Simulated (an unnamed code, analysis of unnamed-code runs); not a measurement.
# Migration in Li2CdCl4 (Imma): H transfer from Cl to Cl, charge 0, part 2 of 4

Aim: the barrier of one jump in Li2CdCl4 (Imma) at charge 0: H transfer from Cl to Cl. The model is a cell of 56 host atoms with 1 H put in; H is the atom that moves.

unnamed code; plane-wave PAW DFT, PBEsol; nudged elastic band between two relaxed defect structures.

So far: The starting structure; Relaxation of the start point, charge 0.

## 3. Relaxation of the end point, charge 0

Level of this step: plane-wave PAW DFT, PBEsol; relaxation of all atoms of a defect supercell (unnamed code).

The end point is relaxed in the same cell and settings, so that the two energies compare. Atoms more than 3.2 Å from the middle of the hop start where the first relaxation left them, the nearer ones on or close to their ideal places, with small random displacements.

q0_M1.end/input.yaml reads:

```yaml
crystal:
  lattice:
    - [0.0, 7.62069338, 10.46883164]
    - [7.38023042, 0.0, 10.46883164]
    - [7.38023042, 7.62069338, 0.0]
  atoms:
    - { symbol: Li, position: [0.1986377, 0.44219844, 0.05103111] }
    - { symbol: Li, position: [0.40797293, 0.70188289, 0.29799121] }
[... 1 atom line left out ...]
    - { symbol: Li, position: [0.94030393, 0.19642375, 0.80365183] }
[... 3 atom lines left out ...]
    - { symbol: Li, position: [0.875, 0.375, 0.375] }
[... 2 atom lines left out ...]
    - { symbol: Li, position: [0.625, 0.625, 0.625] }
[... 8 atom lines left out ...]
    - { symbol: Cd, position: [0.76312236, 0.75719455, 0.24245269] }
    - { symbol: Cd, position: [9.901e-05, 0.50421184, 0.49585055] }
[... 5 atom lines left out ...]
    - { symbol: Cl, position: [0.63698115, 0.61817834, 0.38182166] }
[... 4 atom lines left out ...]
    - { symbol: Cl, position: [0.99656242, 0.4996538, 0.25343758] }
[... 3 atom lines left out ...]
    - { symbol: Cl, position: [0.86817834, 0.38698115, 0.61301885] }
[... 2 atom lines left out ...]
    - { symbol: Cl, position: [0.7496538, 0.74656242, 0.5003462] }
[... 3 atom lines left out ...]
    - { symbol: Cl, position: [0.50164438, 0.50770279, 0.74776792] }
[... 8 atom lines left out ...]
    - { symbol: Cl, position: [0.75692987, 0.25207764, 0.49230735] }
[... 4 atom lines left out ...]
    - { symbol: H, position: [0.78221, 0.471293, 0.528707] }
basis:
  ecutwfc: 420
  xc_grid: 2
hamiltonian:
  xc: pbesol
kpoints:
  mp_grid: { grid: [1, 1, 1], shift: [0.25, 0.25, 0.25] }
magnetization:
  spin_polarized: true
  initial_magnetization: 1
  spin_locking: { lock_magnetization: hard }
scf:
  occupations: { method: fixed }
  max_iter: 100
output:
  forces: true
relax:
  f_tol: 0.02
  max_steps: 70
  random_displacement: { amplitude: 0.01, seed: 41 }
```

The run is started by

```bash
$ dft run input.yaml --threads 4 --pin off --max-ram 14131MiB --backend cpu --events-out ev --progress --plain --runs-dir out
```

Numbers of over 12 decimals in the logs are rounded to 6 here.

The program printed:

```text
[...]
Crystal: 57 atoms, lattice volume = 1177.586 Å³
Basis set: ecut = 420 eV, 23051 PW (Γ), exchange–correlation on 180×180×144 points (8 copies of the dense FFT grid, shifted against one another)
Bands: 274, of which v1, the nominal top of the filled ones, is band 217 counted from 1 (216 counted from 0)
Symmetry: 1 space group operations
k-points: 1
[...]
Starting moments: Σ|m| = 1 μB on 57 of 57 sites
[...]
SCF iter   1: F=—  HF=-102799.211946 eV  |F-HF|=—  |Δ(HF+E_count)|=         —  Δρ=4.18e-2 (↑4.10e-2 ↓4.18e-2)  dr2=1.02e2  dr2_m=1.43e-2  M=1.000 μB ∫|m|=1.006 μB  β_m=0.30  ethr=3.10e-3  ⟨swp⟩=5.0  Hψ=1598  notcnv=0  defer=100
[...]
F+E_penalty+E_count = -102763.75886939 eV   max|allowed force component| = 1.118e-2 eV/Å
  atoms:
    - { symbol: Li, position: [0.199646, 0.441652, 0.051822] }
    - { symbol: Li, position: [0.447196, 0.690068, 0.309857] }
[...]
- { symbol: Li, position: [0.903478, 0.360947, 0.329501] }
[...]
- { symbol: Li, position: [0.593764, 0.670602, 0.639162] }
[...]
- { symbol: Cd, position: [0.006573, 0.512220, 0.487952] }
[...]
- { symbol: Cl, position: [0.650029, 0.598802, 0.401229] }
[...]
- { symbol: Cl, position: [0.999759, 0.495379, 0.252567] }
[...]
- { symbol: Cl, position: [0.859307, 0.385992, 0.614267] }
    [... 2 atoms left out ...]
    - { symbol: Cl, position: [0.747473, 0.747449, 0.504751] }
    [... 3 atoms left out ...]
    - { symbol: Cl, position: [0.502206, 0.507497, 0.747948] }
    [... 8 atoms left out ...]
    - { symbol: Cl, position: [0.757448, 0.251922, 0.492630] }
    [... 4 atoms left out ...]
    - { symbol: H, position: [0.760053, 0.468566, 0.531572] }
[key lines of the parts left out:]
SCF converged after 7 iterations
Magnetization: 1.0000 μB (217.0000 up, 216.0000 down)
Free energy (F): -102763.758869 eV
Fermi energy:    6.398624 (↑ 6.398624, ↓ 2.585132) eV
```

The job ended after 3.9 min (4 threads of Arm Neoverse V1, shared host; peak memory 3.1 GiB).

The steps of the relaxation:

```
step  energy less that of the first step (eV)  largest force component (eV/Å)
   1                                   0.0000                          1.6549
   2                                  -0.8074                          1.4361
   3                                  -1.1516                          0.5983
   4                                  -1.2012                          0.2332
   5                                  -1.2209                          0.0831
   6                                  -1.2348                          0.1221
   7                                  -1.2376                          0.1224
   8                                  -1.2410                          0.0261
   9                                  -1.2414                          0.0199
  10                                  -1.2418                          0.0172
  11                                  -1.2420                          0.0112
```

The atoms that moved most (Å, from the sites as typed, ahead of the random displacement, the mean shift of all atoms taken out):

```
atom      dx      dy      dz  length
 Li4  -0.001   0.436  -0.303   0.531
Li11   0.440  -0.132   0.149   0.483
 Li8  -0.440  -0.131   0.149   0.483
 Li2   0.000   0.388   0.285   0.481
 H57   0.000  -0.149  -0.262   0.301
Cl27   0.000   0.246  -0.068   0.255
Cd21   0.000  -0.013   0.150   0.151
Cd20   0.002  -0.020  -0.148   0.149
```

Neighbours of H57 at the end:

```
atom  distance (Å)
Cl36         1.398
Cl27         1.844
Li11         2.358
 Li8         2.359
Cl43         2.984
Cl52         2.988
Cl39         3.365
Cl32         3.367
Cd21         3.409
```

This step gave:

* free energy: -102763.7589 eV
* total moment: 1 μB
* integral of the absolute spin density: 1.057 μB
* spin contamination: 2.64e-4
* r.m.s. move of the farther half of the atoms: 0.06027 Å
* largest move from the ideal geometry of this structure, a common shift of the far atoms taken out: 0.5257 Å

The relaxation gained 1.242 eV and ended with a largest force component of 0.011 eV/Å. The end lies 0.001 eV below the start.

(Continued in part 3 of 4.)

[Logs are printed without paths, hosts, clocks, repeated set-up lines and the standing remarks that a program may print on its own settings, such as how far it seeks lower states.]

[Hosts, paths, dates, database ids (printed as entryN), source tags and the programs' standing remarks are cut or masked in the printed files.]
